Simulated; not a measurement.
# Si(111) with OH on 50 % of the top atoms and H on the rest: bands and core levels, part 2 of 4

Wanted: the XPS lines and the band structure of Si(111) with OH on 50 % of the top atoms and H on the rest.

DFT, PBE, plane-wave PAW, scalar-relativistic; PAW set soft_1 (the session's first sound run).

So far, gap on the k-mesh (eV): step 2 (relaxation) 1.06.

## (3) Bands by layer

This is the main run. States are solved along the surface zone's path and weighed by where they lie along the normal, since photoemission sees the top layers. The cell holds 4 small cells, so the bands are unfolded.

input.yaml reads:

```yaml
crystal:
  lattice:
    - [7.6791796437, 0.0, 0.0]
    - [3.8395898218, 6.6503646517, 0.0]
    - [0.0, 0.0, 24.6337769138]
  atoms:
    - { symbol: H, position: [0.0832535334, 0.0162032359, 0.7191959049] }
    - { symbol: H, position: [0.5832535334, 0.0162032359, 0.7191959049] }
    - { symbol: O, position: [-0.0122167323, -0.008880276, 0.6998225819] }
    - { symbol: O, position: [0.4877832677, -0.008880276, 0.6998225819] }
    - { symbol: H, position: [0.0011693717, 0.4975008959, 0.6917635974] }
    - { symbol: H, position: [0.5011693717, 0.4975008959, 0.6917635974] }
    - { symbol: Si, position: [-0.0004743796, -0.0025156572, 0.6315253116] }
    - { symbol: Si, position: [0.4995256204, -0.0025156572, 0.6315253116] }
    - { symbol: Si, position: [0.001280118, 0.4979178938, 0.6307074436] }
    - { symbol: Si, position: [0.501280118, 0.4979178938, 0.6307074436] }
    - { symbol: Si, position: [0.8346721638, 0.3311254016, 0.5993760863] }
    - { symbol: Si, position: [0.3346721638, 0.3311254016, 0.5993760863] }
    - { symbol: Si, position: [0.8329829354, 0.8315380146, 0.5995463655] }
    - { symbol: Si, position: [0.3329829354, 0.8315380146, 0.5995463655] }
    - { symbol: Si, position: [0.8337015581, 0.3329847729, 0.5034974758] }
    - { symbol: Si, position: [0.3337015581, 0.3329847729, 0.5034974758] }
    - { symbol: Si, position: [0.8331768149, 0.8338499343, 0.5034822151] }
    - { symbol: Si, position: [0.3331768149, 0.8338499343, 0.5034822151] }
    - { symbol: Si, position: [0.1667138784, 0.1669041847, 0.4710231654] }
    - { symbol: Si, position: [0.6667138784, 0.1669041847, 0.4710231654] }
    - { symbol: Si, position: [0.1667966405, 0.6666156052, 0.4711220665] }
    - { symbol: Si, position: [0.6667966405, 0.6666156052, 0.4711220665] }
    - { symbol: Si, position: [0.166666667, 0.166666667, 0.375247085] }
    - { symbol: Si, position: [0.666666667, 0.166666667, 0.375247085] }
    - { symbol: Si, position: [0.166666667, 0.666666667, 0.375247085] }
    - { symbol: Si, position: [0.666666667, 0.666666667, 0.375247085] }
    - { symbol: Si, position: [0.0, 0.0, 0.343430893] }
    - { symbol: Si, position: [0.5, 0.0, 0.343430893] }
    - { symbol: Si, position: [0.0, 0.5, 0.343430893] }
    - { symbol: Si, position: [0.5, 0.5, 0.343430893] }
    - { symbol: H, position: [0.0, 0.0, 0.284162677] }
    - { symbol: H, position: [0.5, 0.0, 0.284162677] }
    - { symbol: H, position: [0.0, 0.5, 0.284162677] }
    - { symbol: H, position: [0.5, 0.5, 0.284162677] }
kpoints:
  mp_grid: { grid: [3, 3, 1] }
scf:
  occupations: { method: fermi_dirac, width: 0.02 }
  n_extra_bands: 36
hamiltonian:
  xc: pbe
  pseudopotentials: { kind: paw, paw: { folder: soft_1 } }
output:
  forces: true
  write_potential: true
  volumetric_format: []
  dos:
    projected:
      site_lists:
        adsorbate: [2, 0, 3, 1, 4, 5]
        layer_1: [6, 7, 8, 9]
        layer_2: [10, 11, 12, 13]
        layer_3: [14, 15, 16, 17]
        middle: [18, 19, 20, 21]
        other_layers: [22, 23, 24, 25, 26, 27, 28, 29, 30, 31, 32, 33]
    de: 0.05
    e_range: [-30, 12]
    method: { smearing: { sigma: 0.12, scheme: gaussian } }
  eigenstates:
    kpoints:
      - [0.33333333, -0.33333333, 0.0]
      - [0.25, -0.375, 0.0]
      - [0.16666667, -0.41666667, 0.0]
      - [0.08333333, -0.45833333, 0.0]
      - [0.0, 0.5, 0.0]
      - [-0.08333333, 0.45833333, 0.0]
      # [... 29 more points ...]
      - [0.25, 0.5, 0.0]
      - [0.29166667, -0.41666667, 0.0]
    e_range: [-8.0, 6.0]
    unfold:
      supercell_matrix: [[2, 0, 0], [0, 2, 0], [0, 0, 1]]
      layers:
        axis: 3
        edges: [0.121784, 0.386179, 0.397608, 0.60575, 0.615125, 0.881572]
efield:
  axis: 3
  dipole_correction: true
```

Run with:

```console
dft run input.yaml --threads 4 --pin off --max-ram 11264MiB --backend cpu --events-out ev --progress --plain --runs-dir out
```

Numbers of over 12 decimals in the logs are rounded to 6 here.

The program printed:

```text
[...]
Crystal: 34 atoms, lattice volume = 1258.031 Å³
Basis set: ecut = 420 eV, 24545 PW (Γ), exchange–correlation on 108×108×360 points (8 copies of the dense FFT grid, shifted against one another)
Bands: 94, of which v1, the nominal top of the filled ones, is band 58 counted from 1 (57 counted from 0)
Symmetry: 2 space group operations
[...]
k-points: 5 of 9 (time reversal used)
[...]
SCF iter   1: F=—  HF=-16528.757595 eV  |F-HF|=—  |Δ(HF+E_count)|=         —  Δρ=4.71e-2  dr2=2.60e1  ethr=3.10e-3  p=0.000 e·Å  D=1.24e-7 V/Å  ΔV_dip=-0.00 eV  dr2_dipole=1.24e-2  V_vac-E_F(+/−)=6.27/6.27 eV  ⟨swp⟩=9.6  Hψ=3058  notcnv=0  defer=46
[...]
SCF iter  11: F=-16521.440973 eV  HF=-16521.440973 eV  |F-HF|=3.80e-9  |Δ(HF+E_count)|=   1.89e-7  Δρ=7.52e-7  dr2=1.09e-8  ethr=8.62e-11  p=0.027 e·Å  D=3.83e-3 V/Å  ΔV_dip=-0.09 eV  dr2_dipole=1.13e-11  V_vac-E_F(+/−)=4.00/4.09 eV  ⟨swp⟩=26.8  Hψ=5594  notcnv=0
SCF 1 converged in 11 iterations: F = -16521.440973 eV  dr2 = 1.09e-8
[...]
NSCF: frozen V_eff on 37 k-points
efield: sawtooth ramp at fractional position 0.9517 (kept from the solve that this one continues, or follows in the run), width 0.1000; the density the first Hamiltonian is built on has a dipole p = 0.027 e·Å; the dipole correction subtracts the counter field D = 3.83e-3 V/Å, which shifts the + side's vacuum level by -0.09 eV against the − side's; the planar-averaged density in the ramp window peaks in size at 2.8e-6 e/Å³
[...]
SCF converged after 11 iterations
Free energy (F): -16521.440973 eV
[...]
Internal energy: -16521.440973 eV  (E = F + TS)
E sigma→0 (E₀):  -16521.440973 eV
Fermi energy:    0.288866 eV
Dipole field:    D = 0.003828 V/Å  (p = 0.026615 e·Å, saw-weighted, corrected)
Work function:   Φ+ = 3.9995 eV   Φ− = 4.0938 eV
[...]
--- Forces (eV/Å), atoms counted from 1 ---
  atom   1  H      0.00855354    -0.00035495     0.00167796
  atom   2  H      0.00855354    -0.00035495     0.00167796
  atom   3  O     -0.00666659    -0.00197207    -0.00791625
  atom   4  O     -0.00666659    -0.00197207    -0.00791625
  atom   5  H      0.00029620    -0.00007088    -0.00573731
  atom   6  H      0.00029620    -0.00007088    -0.00573731
  atom   7  Si    -0.00494194     0.00193418     0.00326251
  atom   8  Si    -0.00494194     0.00193418     0.00326251
  atom   9  Si     0.00069024     0.00044165     0.00265133
  atom  10  Si     0.00069024     0.00044165     0.00265133
  atom  11  Si    -0.00065150    -0.00230270     0.00231298
  atom  12  Si    -0.00065150    -0.00230270     0.00231298
  atom  13  Si     0.00188664     0.00294888     0.00144226
  atom  14  Si     0.00188664     0.00294888     0.00144226
  atom  15  Si    -0.00027241    -0.00165627     0.00077614
  atom  16  Si    -0.00027241    -0.00165627     0.00077614
  atom  17  Si    -0.00273434     0.00070180    -0.00084021
  atom  18  Si    -0.00273434     0.00070180    -0.00084021
  atom  19  Si    -0.00005468     0.00096855     0.00094081
  atom  20  Si    -0.00005468     0.00096855     0.00094081
  atom  21  Si     0.00148634    -0.00056997     0.00058765
  atom  22  Si     0.00148634    -0.00056997     0.00058765
  atom  23  Si     0.00182404    -0.00644202    -0.08340655
  atom  24  Si     0.00182404    -0.00644202    -0.08340655
  atom  25  Si     0.00043714     0.00592426    -0.06781511
  atom  26  Si     0.00043714     0.00592426    -0.06781511
  atom  27  Si    -0.00054985    -0.00153324     0.84659696
  atom  28  Si    -0.00054985    -0.00153324     0.84659696
  atom  29  Si    -0.00005033     0.00146668     0.85060881
  atom  30  Si    -0.00005033     0.00146668     0.85060881
  atom  31  H      0.00042358     0.00021861    -0.77296065
  atom  32  H      0.00042358     0.00021861    -0.77296065
  atom  33  H      0.00033150     0.00029616    -0.77217547
  atom  34  H      0.00033150     0.00029616    -0.77217547
  max |Σ_I F_I| component: 1.52e-5 eV/Å
--- Band table (eV; the first three rows and the last of 5) ---
  k-point 0: bands = [... 54 lower, -0.6918, -0.6606, -0.2583, -0.2341, 0.8217, 0.8305, 0.8365, 1.3043, ... 32 higher]
  k-point 1: bands = [... 54 lower, -1.5620, -1.2994, -1.1675, -0.6523, 0.9500, 1.5350, 1.6446, 1.7478, ... 32 higher]
  k-point 2: bands = [... 54 lower, -1.5759, -1.2515, -1.1580, -0.6385, 0.9711, 1.5799, 1.5906, 1.7405, ... 32 higher]
  k-point 4: bands = [... 54 lower, -1.9033, -1.5699, -1.4719, -1.4125, 1.8921, 1.9302, 2.2926, 2.3480, ... 32 higher]
```

Elapsed: 2.3 min, on 4 threads of Intel Xeon Platinum 8488C (Sapphire Rapids), shared host; peak memory 4.6 GiB.

In the SCF lines HF is the Harris–Foulkes energy and dr2 the Hartree energy of the density residual, in eV; the loop may stop once dr2 is under the threshold and the program's other checks hold. Hψ counts applications of the Hamiltonian.

Numbers from this step:

```yaml
fermi_energy: 0.2889 eV
zero_of_energy: valence-band maximum
share_of_occupied_states_in_no_projected_shell: 0.0119 of the occupied states in the window
```

A(k,E), total over k along the path and E. Zero: valence-band maximum.

Ten even steps from '0' (0.0 eV⁻¹) to '9' (7.8 eV⁻¹), each cell a mean:
```
322444454522112463332111001333
112356653364336754323322223321
000123455668997422211112233100
111111124444544332221111124221
333333222343234322223111221123
111000000012321122223444331111
000000000000000000111112200000
000000000000000000000111000000
000000000001210000000000000000
000000000134553210000000000000
000000013345444322211100000000
000111234443224543332222210000
211102332320001222223333332222
222344323200000122212222232222
223332232000000012211111233322
233322321111111111222122222332
443322111111100011222222223344
111111100000000000110000000011
000011111111111111111000000000
001111000000000000011110000000
222111111111111111111222222222
211110000000000000001111111122
```
Columns: k along the path (Å⁻¹) from 0 to 2.58; rows upwards: E (eV) from -7.18 to 4.87.

A(k,E), top over k along the path and E. Zero: valence-band maximum.

Ten even steps from '_' (0.01 eV⁻¹) to '@' (1.58 eV⁻¹), each cell a mean:
```
----::--==++++**++==::......::==++++++++--::..........====--
::::::--==++********%%**++++##%%**==------::::::::::----::::
______....::--==++****%%@@@@##==::::::......::::::::--..____
......______..::------======------::::::..........::--::....
::::::::::::::::::----::....::--::::::::::......::::....::::
________________......::----::::::::::::::--==----::......__
________________________....________..............__________
____________________________________________________________
______________________..::..________________________________
__________________..--==++++--::..__________________________
______________..--::----::::----::::::::....________________
______......::--::--::::....::----::--::::::::::::....______
::::......::--::::::..______....::......::::----::--::::::::
::::----==--::::::....________..::::::::..........::::::::::
::--------------::................--::::..........::------::
------------==--------==========--::::----========----------
++++++++====----------------------====++============++****++
------::::::::........................::..::::::::::::::::--
............::::::::::::::::::::::::::....__________........
__..........________________________..::::::............____
::::::....................................::::::::::::::::::
--::..............................____......::::::::::::----
```
Columns: k along the path (Å⁻¹) from 0 to 2.58; rows upwards: E (eV) from -7.18 to 4.87.

A(k,E), middle over k along the path and E. Zero: valence-band maximum.

Values in eV⁻¹, 12 rows by 16 columns, each cell a mean:
```
0.77 1.11 1.84 1.91 1.23 1.17 0.51 0.75 1.76 1.08 1.04 0.97 0.80 0.49 1.08 0.88
0.29 0.64 0.85 1.35 1.78 2.03 2.68 2.48 1.49 0.98 0.69 0.67 0.77 1.17 1.07 0.28
1.39 1.13 1.07 1.03 1.12 1.41 1.21 1.33 1.18 0.86 1.01 0.90 0.68 1.04 1.06 1.39
0.09 0.09 0.07 0.07 0.08 0.14 0.47 0.28 0.22 0.60 0.79 1.03 1.24 0.80 0.23 0.11
0.03 0.03 0.03 0.04 0.06 0.19 0.69 0.47 0.13 0.07 0.08 0.12 0.12 0.05 0.03 0.03
0.04 0.04 0.07 0.21 0.66 1.35 1.86 1.71 0.93 0.59 0.43 0.26 0.17 0.07 0.04 0.04
0.44 0.53 0.61 1.13 1.39 1.55 0.79 1.14 1.65 1.35 1.17 1.08 1.09 0.93 0.56 0.44
1.00 1.14 1.43 1.13 1.04 0.29 0.07 0.09 0.64 0.80 0.87 1.13 1.22 1.29 1.16 0.99
0.89 0.92 0.81 0.75 0.53 0.33 0.31 0.32 0.38 0.70 0.51 0.42 0.45 0.64 0.93 0.90
0.70 0.45 0.47 0.52 0.22 0.18 0.17 0.17 0.19 0.37 0.56 0.25 0.16 0.17 0.40 0.69
0.17 0.52 0.55 0.32 0.27 0.20 0.17 0.18 0.21 0.29 0.45 0.51 0.18 0.15 0.14 0.14
1.02 0.59 0.43 0.37 0.29 0.32 0.35 0.33 0.32 0.32 0.44 0.63 0.90 0.94 0.98 1.07
```
Columns: k along the path (Å⁻¹) from 0 to 2.58; rows upwards: E (eV) from -7.18 to 4.87.

A(k,E), bottom over k along the path and E. Zero: valence-band maximum.

Values in eV⁻¹, 12 rows by 16 columns, each cell a mean:
```
0.66 0.68 1.13 1.21 1.12 1.17 0.59 0.77 1.57 0.95 0.77 0.59 0.42 0.33 0.84 0.72
0.16 0.33 0.43 0.78 1.11 1.28 1.82 1.64 0.78 0.48 0.35 0.37 0.46 0.62 0.53 0.15
0.50 0.38 0.36 0.38 0.45 0.68 0.72 0.74 0.65 0.54 0.51 0.43 0.34 0.59 0.36 0.51
0.03 0.03 0.03 0.03 0.04 0.05 0.16 0.10 0.08 0.22 0.39 0.54 0.64 0.29 0.08 0.03
0.01 0.01 0.02 0.02 0.03 0.10 0.34 0.23 0.07 0.04 0.04 0.05 0.05 0.02 0.01 0.01
0.01 0.02 0.03 0.09 0.38 0.92 1.18 1.13 0.66 0.34 0.19 0.11 0.07 0.03 0.02 0.01
0.11 0.17 0.24 0.60 0.79 0.74 0.31 0.46 0.79 0.69 0.71 0.68 0.67 0.43 0.18 0.11
0.39 0.49 0.82 0.64 0.60 0.13 0.04 0.05 0.34 0.48 0.33 0.40 0.42 0.63 0.57 0.39
1.14 1.06 0.76 0.62 0.29 0.24 0.25 0.25 0.25 0.49 0.61 0.53 0.58 0.66 0.96 1.13
0.25 0.19 0.17 0.19 0.17 0.17 0.16 0.17 0.17 0.19 0.24 0.22 0.19 0.17 0.20 0.25
0.05 0.18 0.30 0.29 0.27 0.20 0.17 0.19 0.23 0.30 0.32 0.21 0.06 0.05 0.05 0.05
0.40 0.35 0.32 0.27 0.21 0.24 0.27 0.25 0.23 0.21 0.30 0.41 0.45 0.45 0.43 0.40
```
Columns: k along the path (Å⁻¹) from 0 to 2.58; rows upwards: E (eV) from -7.18 to 4.87.

Peaks of A(k,E) at the labelled points: for each region the eleven nearest the zero at most, each over 6 % of that point's highest, less those above the energy where the solved bands run out; weight and spread sum the levels within three half widths or 0.3 eV, so near peaks share levels. Peaks of the spectral function, the first 40 of 131 rows:

| point | weight on | E (eV) | A (1/eV) | weight near the peak | rms spread of levels (eV) |
| --- | --- | --- | --- | --- | --- |
| K | total | -4.3 | 3.608 | 2.006 | 0.171 |
| K | total | -3.98 | 4.968 | 1.656 | 0.044 |
| K | total | -3.62 | 2.297 | 0.484 | 0.024 |
| K | total | -3.28 | 3.531 | 1.328 | 0.063 |
| K | total | -2.78 | 0.948 | 0.134 | 0 |
| K | total | -2.28 | 4.428 | 1.789 | 0.07 |
| K | total | -1.8 | 0.898 | 0.204 | 0.061 |
| K | total | 2.12 | 2.81 | 0.785 | - |
| K | total | 2.6 | 5.203 | 2.156 | 0.078 |
| K | total | 3.44 | 0.534 | 0.109 | 0.054 |
| K | total | 4.04 | 1.377 | 0.522 | 0.105 |
| K | top | -4 | 0.842 | 0.628 | 0.157 |
| K | top | -3.62 | 0.709 | 0.181 | 0.022 |
| K | top | -3.18 | 0.769 | 0.271 | 0.061 |
| K | top | -2.78 | 0.341 | 0.073 | 0 |
| K | top | -2.2 | 0.72 | 0.302 | 0.097 |
| K | top | -1.78 | 0.341 | 0.098 | 0.064 |
| K | top | -1.24 | 0.152 | 0.039 | 0 |
| K | top | 2.12 | 0.468 | 0.132 | 0 |
| K | top | 2.58 | 0.778 | 0.315 | 0.078 |
| K | top | 3.44 | 0.138 | 0.034 | 0.066 |
| K | top | 4.04 | 0.373 | 0.155 | 0.116 |
| K | middle | -4 | 1.222 | 0.585 | 0.156 |
| K | middle | -3.62 | 0.752 | 0.156 | 0.022 |
| K | middle | -3.28 | 1.459 | 0.559 | 0.063 |
| K | middle | -2.78 | 0.401 | 0.045 | 0 |
| K | middle | -2.28 | 2.724 | 1.12 | 0.07 |
| K | middle | -1.8 | 0.443 | 0.088 | 0.053 |
| K | middle | 2.12 | 1.924 | 0.551 | - |
| K | middle | 2.58 | 2.893 | 1.195 | 0.079 |
| K | middle | 3.44 | 0.245 | 0.046 | 0.04 |
| K | middle | 4.04 | 0.563 | 0.205 | 0.096 |
| K | middle | 4.36 | 0.73 | 0.245 | 0.091 |
| K | bottom | -6.64 | 1.45 | 0.455 | 0.004 |
| K | bottom | -3.96 | 2.594 | 0.925 | 0.043 |
| K | bottom | -3.6 | 0.673 | 0.109 | 0.023 |
| K | bottom | -3.3 | 1.246 | 0.506 | 0.126 |
| K | bottom | -2.3 | 0.908 | 0.32 | 0.055 |
| K | bottom | 2.12 | 0.366 | 0.09 | 0 |
| K | bottom | 2.6 | 1.309 | 0.548 | 0.078 |

The DOS has structure finer than the step of the table below, so its rows give means over 1 eV, whole bins alone (the curve runs from -22.5 to 4.65 eV). Peaks (eV: height): total -2.9: 25.9, -2.3: 24.6, 3.4: 23.9, 4.2: 40.1; Si 3p -2.9: 21.3, -2.3: 21.7, -1.7: 20.6, 4.2: 21.2; Si 3s -10.7: 8.67, -9.6: 8.40, -9.3: 8.10, -6.7: 8.62; O 2p -8.0: 2.57, -5.2: 2.42, -4.4: 5.49, -3.9: 4.46; H 1s -20.6: 2.31, -4.0: 2.86, -2.9: 1.60, 4.1: 1.83.

DOS against E, zero at the valence-band maximum; means over each step; values in states/eV/cell:

| E (eV) | total | Si 3p | Si 3s | O 2p | H 1s | O 2s |
| --- | --- | --- | --- | --- | --- | --- |
| -21 | 2.75 | 0.183 | 0.122 | 0.0662 | 0.363 | 1.99 |
| -20 | 1.25 | 0.0827 | 0.0549 | 0.0298 | 0.164 | 0.905 |
| -19 | 0 | 0 | 0 | 0 | 0 | 0 |
| -18 | 0 | 0 | 0 | 0 | 0 | 0 |
| -17 | 0 | 0 | 0 | 0 | 0 | 0 |
| -16 | 0 | 0 | 0 | 0 | 0 | 0 |
| -15 | 0 | 0 | 0 | 0 | 0 | 0 |
| -14 | 0 | 0 | 0 | 0 | 0 | 0 |
| -13 | 0 | 0 | 0 | 0 | 0 | 0 |
| -12 | 0.213 | 0.0126 | 0.193 | 0.00142 | 0.00384 | 1.4e-4 |
| -11 | 4.24 | 0.752 | 3.26 | 0.0783 | 0.106 | 0.00438 |
| -10 | 7.84 | 1.77 | 5.27 | 0.451 | 0.277 | 0.00488 |
| -9 | 10.1 | 2.36 | 6.03 | 1.06 | 0.590 | 0.00626 |
| -8 | 5.77 | 1.57 | 2.80 | 0.819 | 0.493 | 0.0403 |
| -7 | 8.23 | 3.50 | 3.69 | 0.315 | 0.597 | 0.0457 |
| -6 | 8.78 | 4.05 | 3.24 | 0.511 | 0.771 | 0.0929 |
| -5 | 5.72 | 2.41 | 1.14 | 1.45 | 0.536 | 0.117 |
| -4 | 17.1 | 10.2 | 1.30 | 3.50 | 1.85 | 0.0436 |
| -3 | 15.4 | 12.6 | 0.759 | 0.986 | 0.882 | 0.0171 |
| -2 | 18.3 | 16.4 | 0.720 | 0.611 | 0.393 | 0.0175 |
| -1 | 8.40 | 7.62 | 0.119 | 0.231 | 0.287 | 0.00704 |
| 0 | 1.82 | 1.74 | 0.00162 | 0.0261 | 0.00114 | 9.4e-4 |
| 1 | 2.15 | 1.22 | 0.553 | 0.0131 | 0.0385 | 0.00937 |
| 2 | 12.0 | 6.61 | 2.92 | 0.119 | 0.396 | 0.0960 |
| 3 | 19.4 | 11.2 | 3.13 | 0.119 | 0.941 | 0.104 |
| 4 | 25.8 | 13.8 | 2.79 | 0.112 | 1.20 | 0.0795 |

Sums over each group's atoms; a table of it gives point samples, which can step over narrow peaks. DOS of the group against E, zero at the valence-band maximum; 7 of 14 lines; values in states/eV:

| E (eV) | other layers: Si 3p | layer 2: Si 3p | middle: Si 3p | layer 3: Si 3p | adsorbate: O 2p | layer 1: Si 3p | other layers: Si 3s |
| --- | --- | --- | --- | --- | --- | --- | --- |
| -22 | 0 | 0 | 0 | 0 | 0 | 0 | 0 |
| -21 | 0 | 3.4e-5 | 0 | 0 | 2.4e-4 | 6.2e-4 | 0 |
| -20 | 0 | 0 | 0 | 0 | 0 | 0 | 0 |
| -19 | 0 | 0 | 0 | 0 | 0 | 0 | 0 |
| -18 | 0 | 0 | 0 | 0 | 0 | 0 | 0 |
| -17 | 0 | 0 | 0 | 0 | 0 | 0 | 0 |
| -16 | 0 | 0 | 0 | 0 | 0 | 0 | 0 |
| -15 | 0 | 0 | 0 | 0 | 0 | 0 | 0 |
| -14 | 0 | 0 | 0 | 0 | 0 | 0 | 0 |
| -13 | 0 | 0 | 0 | 0 | 0 | 0 | 0 |
| -12 | 3.2e-5 | 1.4e-5 | 0 | 0 | 1.0e-5 | 2.3e-5 | 3.8e-4 |
| -11 | 0.0192 | 0.00758 | 0.0434 | 0.0401 | 0.0247 | 0.0130 | 0.351 |
| -10 | 0.543 | 0.323 | 0.207 | 0.206 | 0.470 | 0.233 | 2.01 |
| -9 | 0.844 | 0.485 | 0.374 | 0.344 | 0.481 | 0.327 | 2.45 |
| -8 | 0.873 | 0.0811 | 0.0328 | 0.617 | 1.87 | 0.883 | 1.63 |
| -7 | 0.559 | 0.461 | 0.478 | 0.132 | 0.383 | 0.312 | 0.846 |
| -6 | 1.01 | 0.494 | 0.958 | 0.953 | 0.340 | 0.735 | 0.854 |
| -5 | 0.575 | 0.324 | 0.538 | 0.673 | 1.54 | 0.618 | 0.257 |
| -4 | 8.28 | 1.28 | 0.969 | 0.975 | 3.44 | 1.49 | 0.228 |
| -3 | 4.91 | 3.04 | 2.82 | 2.91 | 1.26 | 2.00 | 0.235 |
| -2 | 4.10 | 2.03 | 2.15 | 2.31 | 0.265 | 1.31 | 0.166 |
| -1 | 3.30 | 2.10 | 1.36 | 1.36 | 0.260 | 1.75 | 0.00621 |
| 0 | 0.379 | 0.266 | 0.311 | 0.268 | 0.0191 | 0.355 | 1.2e-4 |
| 1 | 0.356 | 0.158 | 0.434 | 0.406 | 0.00943 | 0.253 | 0.174 |
| 2 | 2.46 | 1.23 | 1.76 | 1.71 | 0.165 | 1.58 | 1.09 |
| 3 | 3.42 | 1.58 | 2.57 | 2.75 | 0.0981 | 1.90 | 1.19 |
| 4 | 2.83 | 1.41 | 1.72 | 1.24 | 0.119 | 1.22 | 0.851 |

[end of part 2 of 4]

[Logs are printed without paths, hosts, clocks, repeated set-up lines and the standing remarks that a program may print on its own settings, such as how far it seeks lower states.]

[Hosts, paths, dates, database ids (printed as entryN), source tags and the programs' standing remarks are cut or masked in the printed files.]

[Maps of the electrostatic potential energy from the program leave out the sawtooth potential of an applied field or a dipole correction, so their vacuum need not be flat; work functions include it.]
